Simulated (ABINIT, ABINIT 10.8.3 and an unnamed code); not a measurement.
**SF6 (Im-3m): Bethe-Salpeter spectra with ABINIT**

Wanted: excitons and ε₂ of SF6 (Im-3m), with cost.

Method: LDA and many-body steps on it, plane waves, in ABINIT 10.8.3 and the unnamed code.

Most raw output is cut from this account.

**1. Set-up**

It takes space group Im-3m (No. 229, cubic). The conventional cell has a = 5.747 Å, b = 5.747 Å, c = 5.747 Å, α = 90.00°, β = 90.00°, γ = 90.00°. Nearest to S lie 6 F at 1.58 Å. Nearest to F lie 1 S at 1.58 Å. Farther neighbours and most contacts between anions are not listed.

The cell and positions are those that the Materials Project relaxed with its own functionals (PBE, PBE+U or r2SCAN), kept fixed.

**2. Empty states on the mesh, 2×2×2 mesh, 76 bands**

This step: ABINIT 10.8.3; DFT, LDA, plane waves, norm-conserving pseudopotentials.

The sums over transitions need many empty states on a uniform mesh; this step solves for them.

Contents of run.abi:

```
acell 3*1.0 Angstrom
rprim 
  -2.873504736200 2.873504736200 2.873504736200
  2.873504736200 -2.873504736200 2.873504736200
  2.873504736200 2.873504736200 -2.873504736200
ntypat 2
znucl 16 9
natom 7
typat 1 2 2 2 2 2 2
xred 
  0.000000000000 0.000000000000 0.000000000000
  0.725627210000 0.725627210000 0.000000000000
  0.274372790000 0.274372790000 0.000000000000
  0.000000000000 0.274372790000 0.274372790000
  0.000000000000 0.725627210000 0.725627210000
  0.725627210000 0.000000000000 0.725627210000
  0.274372790000 0.000000000000 0.274372790000
pp_dirpath "pseudos"
pseudos "S.upf, F.upf"
ecut 36
ngkpt 2 2 2
nshiftk 1
shiftk 0 0 0
kptopt 1
chksymbreak 0
iscf -2
irdden 1
istwfk *1
nband 76
nbdbuf 6
tolwfr 1e-09
nstep 60
prtvol 0
indata_prefix "in"
outdata_prefix "out"
tmpdata_prefix "tmp"
```

Started as:

```
OMP_NUM_THREADS=1 mpirun -n 4 abinit run.abi > log
```

Numbers from this step:

| Quantity | Value |
| --- | --- |
| gap | 6.132 eV |
| k of the valence top | 0, 0, 0 |
| k of the conduction bottom | 0, 0, 0 |
| least direct gap | 6.132 eV |
| k points computed | 3 |
| lowest point of the top converged band, above the valence top | 37.03 eV |

On this mesh the gap is 6.132 eV.

The density comes from a self-consistent run that is not shown.

**3. Screening, 2×2×2 mesh, 70 bands, screening to 98 eV**

The RPA dielectric matrix is built and inverted for each q.

This step: RPA screening on LDA, plane waves, norm-conserving pseudopotentials.

Changes to run.abi since step 2:

```diff
@@ -25,10 +25,11 @@
 chksymbreak 0
-iscf -2
-irdden 1
 istwfk *1
-nband 76
-nbdbuf 6
-tolwfr 1e-09
-nstep 60
-prtvol 0
+occopt 1
+irdwfk 1
+optdriver 3
+nband 70
+ecuteps 3.6
+inclvkb 2
+awtr 1
+symchi 1
 indata_prefix "in"
```

This step gave:

```
ε∞ with local fields, on this mesh, along the program's q direction : 1.736
the same without local fields                                       : 1.953
plasma frequency                                                    : 26.41 eV
plane waves in the screening matrix                                 : 201
```

Local fields lower ε∞ by 11 %. On a Γ-centred mesh this coarse the value itself is usually too large, while a short band sum pulls it down.

**4. Self-energy, 2×2×2 mesh, 70 bands, screening to 98 eV**

The self-energy is evaluated for the states that the input lists, and the levels follow from it, in one-shot runs by the linearised quasiparticle equation.

This step: G0W0 on LDA, plane waves, norm-conserving pseudopotentials.

Changes to run.abi since step 3:

```diff
@@ -28,8 +28,15 @@
 irdwfk 1
-optdriver 3
+optdriver 4
 nband 70
+gwcalctyp 0
+ecutsigx 36
+symsigma 1
+nkptgw 1
+kptgw 
+  0.0000000000 0.0000000000 0.0000000000
+bdgw 
+  22 26
 ecuteps 3.6
-inclvkb 2
-awtr 1
-symchi 1
+irdscr 1
+ppmodel 1
 indata_prefix "in"
```

This step gave:

- G0W0 gap on the points computed: 12.11 eV
- starting gap on the mesh: 6.132 eV
- k of the valence top: 0, 0, 0
- k of the conduction bottom: 0, 0, 0
- least direct G0W0 gap on the computed points: 12.11 eV

The gap on the mesh goes from 6.13 eV to 12.11 eV, a correction of +5.98 eV.

The gap opens by 5.978 eV; the next steps shift the empty bands rigidly by 5.978 eV.

**5. Excitons**

Light makes an electron and a hole together. The Bethe-Salpeter equation adds their screened attraction and their exchange, in a window of bands around the gap.

This step: Bethe-Salpeter equation on LDA with a scissors shift, plane waves, norm-conserving pseudopotentials.

Changes to run.abi since step 4:

```diff
@@ -28,15 +28,17 @@
 irdwfk 1
-optdriver 4
-nband 70
-gwcalctyp 0
-ecutsigx 36
-symsigma 1
-nkptgw 1
-kptgw 
-  0.0000000000 0.0000000000 0.0000000000
-bdgw 
-  22 26
+optdriver 99
+bs_calctype 1
+mbpt_sciss 5.978 eV
+bs_loband 11
+nband 26
+bs_exchange_term 1
+bs_coulomb_term 11
+bs_coupling 0
+bs_algorithm 1
+bs_freq_mesh 0 18 0.1 eV
+zcut 0.15 eV
 ecuteps 3.6
+ecutwfn 18
+inclvkb 2
 irdscr 1
-ppmodel 1
 indata_prefix "in"
```

Numbers from this step:

* direct gap of the transition levels: 12.11 eV
* transitions in the window: 224
* first strong exciton (over a fiftieth of the strongest listed): 10.08 eV
* lowest state: 8.731 eV
* binding of the lowest state below the direct gap: 3.379 eV
* Coulomb term of one mesh cell: 2.583 eV

The binding is 1.3 times the screened Coulomb term of one mesh cell (2.58 eV), so it is not shown settled.

The lowest state lies at 8.731 eV, 3.379 eV under the direct gap.

Lines within 3 meV are set at the lowest of them, and the highest group, which the list may cut short, is left out. Lines of the exciton spectrum (strongest = 100):

```
position (eV)  oscillator strength, relative
        8.731                            0.1
        8.768                            1.2
        8.779                            1.5
        9.777                            0.3
        9.840                            0.8
        9.912                            1.8
       10.084                             76
       10.164                             57
       10.327                            0.4
       10.331                            100
       10.353                             12
       10.369                             14
       10.781                            1.1
       10.817                             35
       10.859                             39
```

The ε₂ has structure finer than the step of the table below, so its rows give means over 1 eV, whole bins alone (the curve runs from 0 to 18 eV). Peaks (eV: height): BSE 10.3: 1.11, 14.8: 0.692, 17.3: 1.69; no electron-hole interaction 13.3: 0.818, 14.4: 1.65, 17.1: 0.999; Kohn-Sham, no shift 7.3: 0.866, 8.4: 1.69, 11.1: 0.988, 13.8: 1.94, 15.7: 0.358.

Mean over the three Cartesian directions of q; broadening 0.15 eV; transition window only. Limits: finite bands, cutoff and mesh; coarse k mesh; exciton not shown settled in the k mesh. The ε₂ by photon energy; means over each step:

```
photon energy (eV)      BSE  no electron-hole interaction  Kohn-Sham, no shift
                 1   2.9e-4                        1.5e-4               6.8e-4
                 2   6.1e-4                        3.0e-4              0.00148
                 3   9.9e-4                        4.7e-4              0.00260
                 4  0.00149                        6.7e-4              0.00445
                 5  0.00223                        9.1e-4              0.00842
                 6  0.00341                       0.00122               0.0226
                 7  0.00571                       0.00164                0.325
                 8   0.0121                       0.00227                0.581
                 9   0.0427                       0.00326                0.299
                10    0.596                       0.00504               0.0532
                11    0.364                       0.00901                0.479
                12    0.187                        0.0237                0.141
                13   0.0491                         0.331                0.126
                14   0.0956                         0.600                0.859
                15    0.421                         0.276                0.119
                16   0.0801                        0.0540                0.138
                17    0.713                         0.485               0.0129
```

**6. Triplet (no exchange term)**

Changes to run.abi since step 5:

```diff
@@ -31,5 +31,5 @@
 mbpt_sciss 5.978 eV
-bs_loband 11
+bs_loband 15
 nband 26
-bs_exchange_term 1
+bs_exchange_term 0
 bs_coulomb_term 11
@@ -37,3 +37,3 @@
 bs_algorithm 1
-bs_freq_mesh 0 18 0.1 eV
+bs_freq_mesh 0 16 0.1 eV
 zcut 0.15 eV
```

The lowest triplet lies at 8.634 eV; without spin-orbit coupling triplets are dark, so no spectrum is read.

**7. Beyond Tamm-Dancoff**

Changes to run.abi since step 6:

```diff
@@ -33,5 +33,5 @@
 nband 26
-bs_exchange_term 0
+bs_exchange_term 1
 bs_coulomb_term 11
-bs_coupling 0
+bs_coupling 1
 bs_algorithm 1
```

This step gave:

```
direct gap of the transition levels              : 12.11 eV
transitions in the window                        : 160
lowest state                                     : 8.74 eV
binding of the lowest state below the direct gap : 3.370 eV
Coulomb term of one mesh cell                    : 2.583 eV
```

The binding is 1.3 times the screened Coulomb term of one mesh cell (2.58 eV), so it is not shown settled.

The lowest state lies at 8.740 eV, 3.370 eV under the direct gap.

**8. Dielectric constant by perturbation theory**

This step: unnamed code; DFT, LDA, linear response to an electric field, plane waves, PAW.

The response to a uniform field gives ε∞, a yardstick for the screening that GW builds on its mesh.

Contents of input.yaml:

```yaml
crystal:
  lattice:
    - [-2.8735047362, 2.8735047362, 2.8735047362]
    - [2.8735047362, -2.8735047362, 2.8735047362]
    - [2.8735047362, 2.8735047362, -2.8735047362]
  atoms:
    - { symbol: S, position: [0.0, 0.0, 0.0] }
    - { symbol: F, position: [0.72562721, 0.72562721, 0.0] }
    - { symbol: F, position: [0.27437279, 0.27437279, 0.0] }
    - { symbol: F, position: [0.0, 0.27437279, 0.27437279] }
    - { symbol: F, position: [0.0, 0.72562721, 0.72562721] }
    - { symbol: F, position: [0.72562721, 0.0, 0.72562721] }
    - { symbol: F, position: [0.27437279, 0.0, 0.27437279] }
kpoints:
  mp_grid: { grid: [6, 6, 6] }
hamiltonian:
  xc: lda
scf:
  occupations: { method: fixed }
dielectric: {}
```

Started as:

```
dft run input.yaml --threads 4 --pin off --max-ram 5529MiB --backend cpu --events-out ev --progress --plain --runs-dir out
```

It took 18 s on 4 threads; peak memory 0.56 GiB.

The field response gives a mean ε∞ of 1.81, which the model screening below takes as its input.

**9. Model screening**

This step: ABINIT 10.8.3; Bethe-Salpeter equation on LDA with a scissors shift, plane waves, norm-conserving pseudopotentials.

Changes to run.abi since step 7:

```diff
@@ -31,9 +31,9 @@
 mbpt_sciss 5.978 eV
-bs_loband 15
+bs_loband 11
 nband 26
 bs_exchange_term 1
-bs_coulomb_term 11
-bs_coupling 1
-bs_algorithm 1
-bs_freq_mesh 0 16 0.1 eV
+bs_coulomb_term 21
+bs_coupling 0
+bs_algorithm 2
+bs_freq_mesh 0 18 0.1 eV
 zcut 0.15 eV
@@ -42,3 +42,6 @@
 inclvkb 2
-irdscr 1
+mdf_epsinf 1.81
+irdden 1
+bs_haydock_niter 300
+bs_haydock_tol -0.02 0
 indata_prefix "in"
```

Started as:

```
OMP_NUM_THREADS=1 mpirun -n 4 abinit run.abi > log
```

This step gave:

- direct gap of the transition levels: 12.11 eV
- transitions in the window: 224
- Coulomb term of one mesh cell: 2.471 eV

**10. Empty states on the mesh, 4×4×4 mesh, 43 bands**

This step: DFT, LDA, plane waves, norm-conserving pseudopotentials.

Changes to run.abi since step 9:

```diff
@@ -20,28 +20,15 @@
 ecut 36
-ngkpt 2 2 2
+ngkpt 4 4 4
 nshiftk 1
-shiftk 0 0 0
-kptopt 1
+shiftk 0.11 0.21 0.31
+kptopt 3
 chksymbreak 0
+iscf -2
+irdden 1
 istwfk *1
-occopt 1
-irdwfk 1
-optdriver 99
-bs_calctype 1
-mbpt_sciss 5.978 eV
-bs_loband 11
-nband 26
-bs_exchange_term 1
-bs_coulomb_term 21
-bs_coupling 0
-bs_algorithm 2
-bs_freq_mesh 0 18 0.1 eV
-zcut 0.15 eV
-ecuteps 3.6
-ecutwfn 18
-inclvkb 2
-mdf_epsinf 1.81
-irdden 1
-bs_haydock_niter 300
-bs_haydock_tol -0.02 0
+nband 43
+nbdbuf 4
+tolwfr 1e-09
+nstep 60
+prtvol 0
 indata_prefix "in"
```

This step gave:

* gap: 6.302 eV
* k of the valence top: 0.0275, 0.0525, 0.0775
* k of the conduction bottom: 0.0275, 0.0525, 0.0775
* least direct gap: 6.302 eV
* k points computed: 64
* lowest point of the top converged band, above the valence top: 18.94 eV

On this mesh the gap is 6.302 eV.

**11. Denser, shifted k mesh (4×4×4)**

This step: Bethe-Salpeter equation on LDA with a scissors shift, plane waves, norm-conserving pseudopotentials.

Changes to run.abi since step 10:

```diff
@@ -25,10 +25,23 @@
 chksymbreak 0
-iscf -2
+istwfk *1
+occopt 1
+irdwfk 1
+optdriver 99
+bs_calctype 1
+mbpt_sciss 5.978 eV
+bs_loband 11
+nband 27
+bs_exchange_term 1
+bs_coulomb_term 21
+bs_coupling 0
+bs_algorithm 2
+bs_freq_mesh 0 18 0.1 eV
+zcut 0.15 eV
+ecuteps 3
+ecutwfn 18
+inclvkb 2
+mdf_epsinf 1.81
 irdden 1
-istwfk *1
-nband 43
-nbdbuf 4
-tolwfr 1e-09
-nstep 60
-prtvol 0
+bs_haydock_niter 300
+bs_haydock_tol -0.02 0
 indata_prefix "in"
```

This step gave:

* direct gap of the transition levels: 12.28 eV
* transitions in the window: 2688
* Coulomb term of one mesh cell: 1.236 eV

**12. Empty states on the mesh, 4×4×4 mesh, 43 bands**

This step: DFT, LDA, plane waves, norm-conserving pseudopotentials.

Changes to run.abi since step 11:

```diff
@@ -25,23 +25,10 @@
 chksymbreak 0
+iscf -2
+irdden 1
 istwfk *1
-occopt 1
-irdwfk 1
-optdriver 99
-bs_calctype 1
-mbpt_sciss 5.978 eV
-bs_loband 11
-nband 27
-bs_exchange_term 1
-bs_coulomb_term 21
-bs_coupling 0
-bs_algorithm 2
-bs_freq_mesh 0 18 0.1 eV
-zcut 0.15 eV
-ecuteps 3
-ecutwfn 18
-inclvkb 2
-mdf_epsinf 1.81
-irdden 1
-bs_haydock_niter 300
-bs_haydock_tol -0.02 0
+nband 43
+nbdbuf 4
+tolwfr 1e-09
+nstep 60
+prtvol 0
 indata_prefix "in"
```

Numbers from this step:

```
gap                                                           : 6.302 eV
k of the valence top                                          : 0.0275, 0.0525, 0.0775
k of the conduction bottom                                    : 0.0275, 0.0525, 0.0775
least direct gap                                              : 6.302 eV
k points computed                                             : 64
lowest point of the top converged band, above the valence top : 18.94 eV
```

On this mesh the gap is 6.302 eV.

**13. Denser, shifted k mesh (4×4×4)**

This step: Bethe-Salpeter equation on LDA with a scissors shift, plane waves, norm-conserving pseudopotentials.

Changes to run.abi since step 12:

```diff
@@ -25,10 +25,23 @@
 chksymbreak 0
-iscf -2
+istwfk *1
+occopt 1
+irdwfk 1
+optdriver 99
+bs_calctype 1
+mbpt_sciss 5.978 eV
+bs_loband 11
+nband 27
+bs_exchange_term 1
+bs_coulomb_term 21
+bs_coupling 0
+bs_algorithm 2
+bs_freq_mesh 0 18 0.1 eV
+zcut 0.15 eV
+ecuteps 3
+ecutwfn 18
+inclvkb 2
+mdf_epsinf 1.81
 irdden 1
-istwfk *1
-nband 43
-nbdbuf 4
-tolwfr 1e-09
-nstep 60
-prtvol 0
+bs_haydock_niter 300
+bs_haydock_tol -0.02 0
 indata_prefix "in"
```

Numbers from this step:

```yaml
direct_gap_of_the_transition_levels: 12.28 eV
transitions_in_the_window: 2688
coulomb_term_of_one_mesh_cell: 1.236 eV
```

[end of part 1 of 2]

[Paths, hosts, dates, memory and timing lines, banners, echoed tables and standing remarks are left out of the program output.]

[Logs are printed without paths, hosts, clocks, repeated set-up lines and the standing remarks that a program may print on its own settings, such as how far it seeks lower states.]

[Runs of the session that timed out or met a known fault of the program may be left out.]

[Hosts, paths, dates, database ids (printed as entryN), source tags and the programs' standing remarks are cut or masked in the printed files.]

[G0W0 gaps are taken among the corrected bands and points alone; a level outside them can change the order at an edge.]

[Where the unnamed code stands beside ABINIT at settings called matched, ABINIT's density can come from a denser mesh and the files from another edition; pairs whose starting gaps differed by over 0.03 eV were left out, so agreement reads better than it is.]
